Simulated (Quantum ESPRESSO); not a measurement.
# CoH: which magnetic order is lowest

A self-consistent run ends on one state, which hangs on the start. Several orders of CoH are started in Quantum ESPRESSO and their energies compared.

Calculated with Quantum ESPRESSO 7.5; PBEsol; plane waves with GBRV 1.5 PBEsol potentials, no spin-orbit coupling.

**1. The structure**

Symmetry: Fm-3m, No. 225, cubic system. Conventional cell: a = 3.686 Å, b = 3.686 Å, c = 3.686 Å, α = 90.00°, β = 90.00°, γ = 90.00°. Co has 6 H at 1.84 Å nearest. Nearest to H lie 6 Co at 1.84 Å. Farther neighbours are not listed.

The cell comes from Materials Project 2023-11-01, a database of computed structures, and need not be the stable phase.

**2. Start 1: ferro +**

The signs are those of the starting moments on the seeded atoms, the atoms that are given a moment.

pw.in

```
&CONTROL
  calculation = 'scf'
  prefix = 'pwscf'
  outdir = './tmp'
  pseudo_dir = './pseudo'
  disk_io = 'nowf'
/
&SYSTEM
  ibrav = 0
  celldm(1) = 8
  nat = 2
  ntyp = 2
  ecutwfc = 40
  ecutrho = 280
  nbnd = 16
  occupations = 'smearing'
  smearing = 'fd'
  degauss = 0.00999582
  nspin = 2
  starting_magnetization(1) = 0.1176
  starting_magnetization(2) = 0
/
&ELECTRONS
  conv_thr = 4d-09
  electron_maxstep = 150
  mixing_beta = 0.3
/
ATOMIC_SPECIES
Co     58.9332 co_pbesol_v1.2.uspp.F.UPF
H       1.0080 h_pbesol_v1.4.uspp.F.UPF
CELL_PARAMETERS alat
   0.0000000000000    0.4353366112590    0.4353366112590
   0.4353366112590    0.0000000000000    0.4353366112590
   0.4353366112590    0.4353366112590    0.0000000000000
ATOMIC_POSITIONS crystal
Co      0.0000000000    0.0000000000    0.0000000000
H       0.5000000000    0.5000000000    0.5000000000
K_POINTS automatic
12 12 12 0 0 0
```

Launch:

```
> OMP_NUM_THREADS=1 mpirun -n 2 pw.x -nk 2 -in pw.in > pw.out
```

Output:

```text
Program PWSCF v.7.5 starts

     Message from routine setup:
     using ibrav=0 with symmetry is DISCOURAGED, use correct ibrav instead

     K-points division:     npool     =       2
     Subspace diagonalization in iterative solution of the eigenvalue problem:

     G-vector sticks info
     --------------------
     sticks:   dense  smooth     PW     G-vecs:    dense   smooth      PW
     Sum         475     265     91                 6735     2891     609

     Using Slab Decomposition

     bravais-lattice index     =            0
     lattice parameter (alat)  =       8.0000  a.u.
     unit-cell volume          =      84.4842 (a.u.)^3
     number of atoms/cell      =            2
     number of atomic types    =            2
     number of electrons       =        18.00
     number of Kohn-Sham states=           16
     kinetic-energy cutoff     =      40.0000  Ry
     charge density cutoff     =     280.0000  Ry
     scf convergence threshold =      4.0E-09
     mixing beta               =       0.3000
     number of iterations used =            8  plain     mixing
     Exchange-correlation= SLA  PW   PSX  PSC
                           (   1   4  10   8   0   0   0)

     celldm(1)=   8.000000  celldm(2)=   0.000000  celldm(3)=   0.000000
     celldm(4)=   0.000000  celldm(5)=   0.000000  celldm(6)=   0.000000

     crystal axes: (cart. coord. in units of alat)
               a(1) = (   0.000000   0.435337   0.435337 )
               a(2) = (   0.435337   0.000000   0.435337 )
               a(3) = (   0.435337   0.435337   0.000000 )

     reciprocal axes: (cart. coord. in units 2 pi/alat)
               b(1) = ( -1.148537  1.148537  1.148537 )
               b(2) = (  1.148537 -1.148537  1.148537 )
               b(3) = (  1.148537  1.148537 -1.148537 )

     PseudoPot. # 1 for Co read from file:
     co_pbesol_v1.2.uspp.F.UPF
     Pseudo is Ultrasoft + core correction, Zval = 17.0
     Generated by new atomic code, or converted to UPF format
     Using radial grid of  863 points,  6 beta functions with:
                l(1) =   0
                l(2) =   0
                l(3) =   1
                l(4) =   1
                l(5) =   2
                l(6) =   2
     Q(r) pseudized with  8 coefficients,  rinner =    1.200   1.200   1.200
                                                       1.200   1.200

     PseudoPot. # 2 for H  read from file:
     h_pbesol_v1.4.uspp.F.UPF
     Pseudo is Ultrasoft, Zval =  1.0
     Generated by new atomic code, or converted to UPF format
     Using radial grid of  615 points,  2 beta functions with:
                l(1) =   0
                l(2) =   0
     Q(r) pseudized with  8 coefficients,  rinner =    0.700

     atomic species   valence    mass     pseudopotential
     Co               17.00    58.93320     Co( 1.00)
     H                 1.00     1.00800     H ( 1.00)

     Starting magnetic structure
     atomic species   magnetization
     Co              0.118
     H               0.000

     48 Sym. Ops., with inversion, found

   Cartesian axes

     site n.     atom                  positions (alat units)
         1        Co     tau(   1) = (   0.0000000   0.0000000   0.0000000  )
         2        H      tau(   2) = (   0.4353366   0.4353366   0.4353366  )

     number of k points=    72  Fermi-Dirac smearing, width (Ry)=  0.0100
                       cart. coord. in units 2pi/alat
        k(    1) = (   0.0000000   0.0000000   0.0000000), wk =   0.0005787
        k(    2) = (   0.0957114   0.0957114  -0.0957114), wk =   0.0046296
        k(    3) = (   0.1914228   0.1914228  -0.1914228), wk =   0.0046296
        k(    4) = (   0.2871341   0.2871341  -0.2871341), wk =   0.0046296
        k(    5) = (   0.3828455   0.3828455  -0.3828455), wk =   0.0046296
        [... 67 further k-points ...]

     Dense  grid:     6735 G-vectors     FFT dimensions: (  27,  27,  27)

     Smooth grid:     2891 G-vectors     FFT dimensions: (  20,  20,  20)

     Check: negative core charge=   -0.000051
     Generating pointlists ...
     new r_m :   0.1796 (alat units)  1.4366 (a.u.) for type    1
     new r_m :   0.1796 (alat units)  1.4366 (a.u.) for type    2

     Initial potential from superposition of free atoms

     starting charge      17.0000, renormalised to      18.0000
     Starting wfcs are   14 randomized atomic wfcs +    2 random wfcs

     Self-consistent Calculation

     iteration #  1     ecut=    40.00 Ry     beta= 0.30
     Davidson diagonalization with overlap
     ethr =  1.00E-02,  avg # of iterations =  4.4

     total energy              =    -297.38162872 Ry
     estimated scf accuracy    <       8.12979297 Ry

     total magnetization       =     1.22 Bohr mag/cell
     absolute magnetization    =     1.27 Bohr mag/cell

     iteration #  2     ecut=    40.00 Ry     beta= 0.30
     Davidson diagonalization with overlap
     ethr =  1.00E-02,  avg # of iterations =  2.1

     total energy              =    -299.28924479 Ry
     estimated scf accuracy    <       0.87751238 Ry

     total magnetization       =     1.14 Bohr mag/cell
     absolute magnetization    =     1.24 Bohr mag/cell

     iteration #  3     ecut=    40.00 Ry     beta= 0.30
     Davidson diagonalization with overlap
     ethr =  4.88E-03,  avg # of iterations =  1.1

     total energy              =    -299.43001862 Ry
     estimated scf accuracy    <       0.00224599 Ry

     total magnetization       =     1.34 Bohr mag/cell
     absolute magnetization    =     1.45 Bohr mag/cell

     [... further iterations left out ...]

     iteration #  9     ecut=    40.00 Ry     beta= 0.30
     Davidson diagonalization with overlap
     ethr =  6.43E-08,  avg # of iterations =  1.5

     total energy              =    -299.43144734 Ry
     estimated scf accuracy    <       0.00000105 Ry

     total magnetization       =     1.20 Bohr mag/cell
     absolute magnetization    =     1.33 Bohr mag/cell

     iteration # 10     ecut=    40.00 Ry     beta= 0.30
     Davidson diagonalization with overlap
     ethr =  5.84E-09,  avg # of iterations =  1.5

     total energy              =    -299.43144778 Ry
     estimated scf accuracy    <       0.00000039 Ry

     total magnetization       =     1.20 Bohr mag/cell
     absolute magnetization    =     1.33 Bohr mag/cell

     iteration # 11     ecut=    40.00 Ry     beta= 0.30
     Davidson diagonalization with overlap
     ethr =  2.15E-09,  avg # of iterations =  1.5

     total energy              =    -299.43144796 Ry
     estimated scf accuracy    <       0.00000003 Ry

     total magnetization       =     1.20 Bohr mag/cell
     absolute magnetization    =     1.33 Bohr mag/cell

     iteration # 12     ecut=    40.00 Ry     beta= 0.30
     Davidson diagonalization with overlap
     ethr =  1.43E-10,  avg # of iterations =  1.5

     Magnetic moment per site  (integrated on atomic sphere of radius R)
     atom   1 (R=0.180)  charge= 13.9828  magn=  1.1918
     atom   2 (R=0.180)  charge=  1.1613  magn= -0.0228

     End of self-consistent calculation

     Number of k-points >= 100: set verbosity='high' to print the bands.

     the Fermi energy is    17.4664 ev

!    total energy              =    -299.43144798 Ry
     estimated scf accuracy    <          1.6E-09 Ry
     smearing contrib. (-TS)   =      -0.00594118 Ry
     internal energy E=F+TS    =    -299.42550680 Ry

     The total energy is F=E-TS. E is the sum of the following terms:
     one-electron contribution =    -162.21863507 Ry
     hartree contribution      =      92.13814798 Ry
     xc contribution           =     -33.13752127 Ry
     ewald contribution        =    -196.20749844 Ry

     total magnetization       =     1.20 Bohr mag/cell
     absolute magnetization    =     1.33 Bohr mag/cell

     convergence has been achieved in  12 iterations

=------------------------------------------------------------------------------=
   JOB DONE.
=------------------------------------------------------------------------------=
```

Elapsed: 5.2 s, on 2 MPI ranks of Intel Xeon Platinum 8488C (Sapphire Rapids), shared host; peak memory 0.15 GiB.

Spin moment in the atom's sphere by atom:

| atom | spin moment in the atom's sphere (μB) |
| --- | --- |
| Co1 | 1.19 |
| H2 | -0.02 |

Read from the output:

```yaml
smearing_term_ts: 0.08083 eV
magnetization: 1.195 μB
absolute_magnetization: 1.326 μB
final_state: ferromagnetic
```

**3. Run 2, typed as antiferro q=(0,0,1/2) +−**

This order needs a doubled cell of 4 atoms. The wavevector q is in fractions of the reciprocal vectors of the crystal's primitive cell, as the cells of these inputs are built from it; moments change sign between cells as cos(2π q·R).

pw.in

```
&CONTROL
  calculation = 'scf'
  prefix = 'pwscf'
  outdir = './tmp'
  pseudo_dir = './pseudo'
  disk_io = 'nowf'
/
&SYSTEM
  ibrav = 0
  celldm(1) = 8
  nat = 4
  ntyp = 3
  ecutwfc = 40
  ecutrho = 280
  nbnd = 26
  occupations = 'smearing'
  smearing = 'fd'
  degauss = 0.00999582
  nspin = 2
  starting_magnetization(1) = 0.1176
  starting_magnetization(2) = -0.1176
  starting_magnetization(3) = 0
/
&ELECTRONS
  conv_thr = 8d-09
  electron_maxstep = 150
  mixing_beta = 0.3
/
ATOMIC_SPECIES
Co1    58.9332 co_pbesol_v1.2.uspp.F.UPF
Co2    58.9332 co_pbesol_v1.2.uspp.F.UPF
H       1.0080 h_pbesol_v1.4.uspp.F.UPF
CELL_PARAMETERS alat
   0.0000000000000    0.4353366112590    0.4353366112590
   0.4353366112590    0.0000000000000    0.4353366112590
   0.8706732225180    0.8706732225180    0.0000000000000
ATOMIC_POSITIONS crystal
Co1     0.0000000000    0.0000000000    0.0000000000
Co2     0.0000000000    0.0000000000    0.5000000000
H       0.5000000000    0.5000000000    0.2500000000
H       0.5000000000    0.5000000000    0.7500000000
K_POINTS automatic
12 12 6 0 0 0
```

Output:

```text
[banner, memory and clock lines left out]
Program PWSCF v.7.5 starts

     Message from routine setup:
     using ibrav=0 with symmetry is DISCOURAGED, use correct ibrav instead

     bravais-lattice index     =            0
     lattice parameter (alat)  =       8.0000  a.u.
     unit-cell volume          =     168.9684 (a.u.)^3
     number of atoms/cell      =            4
     number of atomic types    =            3
     number of electrons       =        36.00
     number of Kohn-Sham states=           26
     kinetic-energy cutoff     =      40.0000  Ry
     charge density cutoff     =     280.0000  Ry
     scf convergence threshold =      8.0E-09
     mixing beta               =       0.3000
     number of iterations used =            8  plain     mixing
     Exchange-correlation= SLA  PW   PSX  PSC
                           (   1   4  10   8   0   0   0)

     celldm(1)=   8.000000  celldm(2)=   0.000000  celldm(3)=   0.000000
     celldm(4)=   0.000000  celldm(5)=   0.000000  celldm(6)=   0.000000

     crystal axes: (cart. coord. in units of alat)
               a(1) = (   0.000000   0.435337   0.435337 )
               a(2) = (   0.435337   0.000000   0.435337 )
               a(3) = (   0.870673   0.870673   0.000000 )

     reciprocal axes: (cart. coord. in units 2 pi/alat)
               b(1) = ( -1.148537  1.148537  1.148537 )
               b(2) = (  1.148537 -1.148537  1.148537 )
               b(3) = (  0.574268  0.574268 -0.574268 )

     PseudoPot. # 1 for Co read from file:
     co_pbesol_v1.2.uspp.F.UPF
     Pseudo is Ultrasoft + core correction, Zval = 17.0

     PseudoPot. # 2 for Co read from file:
     co_pbesol_v1.2.uspp.F.UPF
     Pseudo is Ultrasoft + core correction, Zval = 17.0

     PseudoPot. # 3 for H  read from file:
     h_pbesol_v1.4.uspp.F.UPF
     Pseudo is Ultrasoft, Zval =  1.0

     atomic species   valence    mass     pseudopotential
     Co1              17.00    58.93320     Co( 1.00)
     Co2              17.00    58.93320     Co( 1.00)
     H                 1.00     1.00800     H ( 1.00)

     Starting magnetic structure
     atomic species   magnetization
     Co1             0.118
     Co2            -0.118
     H               0.000

     12 Sym. Ops., with inversion, found

   Cartesian axes

     site n.     atom                  positions (alat units)
         1        Co1    tau(   1) = (   0.0000000   0.0000000   0.0000000  )
         2        Co2    tau(   2) = (   0.4353366   0.4353366   0.0000000  )
         3        H      tau(   3) = (   0.4353366   0.4353366   0.4353366  )
         4        H      tau(   4) = (   0.8706732   0.8706732   0.4353366  )

     number of k points=    98  Fermi-Dirac smearing, width (Ry)=  0.0100
                       cart. coord. in units 2pi/alat
        k(    1) = (   0.0000000   0.0000000   0.0000000), wk =   0.0011574
        k(    2) = (   0.0957114   0.0957114  -0.0957114), wk =   0.0023148
        k(    3) = (   0.1914228   0.1914228  -0.1914228), wk =   0.0023148
        k(    4) = (  -0.2871341  -0.2871341   0.2871341), wk =   0.0011574
        k(    5) = (   0.0957114  -0.0957114   0.0957114), wk =   0.0069444
        [... 93 further k-points ...]

     Dense  grid:    13393 G-vectors     FFT dimensions: (  27,  27,  54)

     Smooth grid:     5775 G-vectors     FFT dimensions: (  20,  20,  40)

     Check: negative core charge=   -0.000051
     Generating pointlists ...
     new r_m :   0.1796 (alat units)  1.4366 (a.u.) for type    1
     new r_m :   0.1796 (alat units)  1.4366 (a.u.) for type    2
     new r_m :   0.1796 (alat units)  1.4366 (a.u.) for type    3

     Initial potential from superposition of free atoms

     starting charge      34.0000, renormalised to      36.0000
     Starting wfcs are   28 randomized atomic wfcs

     Self-consistent Calculation

     iteration #  1     ecut=    40.00 Ry     beta= 0.30
     Davidson diagonalization with overlap
     ethr =  1.00E-02,  avg # of iterations =  2.8

     total energy              =    -594.93360023 Ry
     estimated scf accuracy    <      15.87136730 Ry

     total magnetization       =     0.00 Bohr mag/cell
     absolute magnetization    =     2.31 Bohr mag/cell

     iteration #  2     ecut=    40.00 Ry     beta= 0.30
     Davidson diagonalization with overlap
     ethr =  1.00E-02,  avg # of iterations =  2.8

     total energy              =    -598.58935492 Ry
     estimated scf accuracy    <       1.57527437 Ry

     total magnetization       =    -0.00 Bohr mag/cell
     absolute magnetization    =     2.40 Bohr mag/cell

     [... further iterations left out ...]

     iteration # 26     ecut=    40.00 Ry     beta= 0.30
     Davidson diagonalization with overlap
     ethr =  8.77E-11,  avg # of iterations =  1.0

     total energy              =    -598.84814143 Ry
     estimated scf accuracy    <       0.00000008 Ry

     total magnetization       =     0.00 Bohr mag/cell
     absolute magnetization    =     1.59 Bohr mag/cell

     iteration # 27     ecut=    40.00 Ry     beta= 0.30
     Davidson diagonalization with overlap
     ethr =  8.77E-11,  avg # of iterations =  2.0

     Magnetic moment per site  (integrated on atomic sphere of radius R)
     atom   1 (R=0.180)  charge= 13.9872  magn=  0.7146
     atom   2 (R=0.180)  charge= 13.9871  magn= -0.7139
     atom   3 (R=0.180)  charge=  1.1576  magn= -0.0000
     atom   4 (R=0.180)  charge=  1.1576  magn= -0.0000

     End of self-consistent calculation

     Number of k-points >= 100: set verbosity='high' to print the bands.

     the Fermi energy is    17.2889 ev

!    total energy              =    -598.84814156 Ry
     estimated scf accuracy    <          4.7E-09 Ry
     smearing contrib. (-TS)   =      -0.02046783 Ry
     internal energy E=F+TS    =    -598.82767373 Ry

     The total energy is F=E-TS. E is the sum of the following terms:
     one-electron contribution =    -324.51224991 Ry
     hartree contribution      =     184.33056146 Ry
     xc contribution           =     -66.23098841 Ry
     ewald contribution        =    -392.41499688 Ry

     total magnetization       =     0.00 Bohr mag/cell
     absolute magnetization    =     1.59 Bohr mag/cell

     convergence has been achieved in  27 iterations
```

It took 38 s on 2 MPI ranks; peak memory 0.23 GiB; 75 s of CPU time.

Spin moment in the atom's sphere by atom:

| atom | spin moment in the atom's sphere (μB) |
| --- | --- |
| Co1 | 0.715 |
| Co2 | -0.714 |
| H3 | 0.000 |
| H4 | 0.000 |

This step gave:

```yaml
smearing_term_ts: 0.2785 eV
magnetization: 0 μB
absolute_magnetization: 1.591 μB
final_state: antiferromagnetic
```

(Continued in part 2 of 2.)

[Logs and program files are shortened in this print: banners, set-up blocks, solver, clock and traceback lines can be left out without a mark of their own.]

[Logs are printed without paths, hosts, clocks, repeated set-up lines and the standing remarks that a program may print on its own settings, such as how far it seeks lower states.]

[Hosts, paths, dates, database ids (printed as entryN), source tags and the programs' standing remarks are cut or masked in the printed files.]

[Where a cell is said to come from a database of computed structures, the database is the Materials Project.]
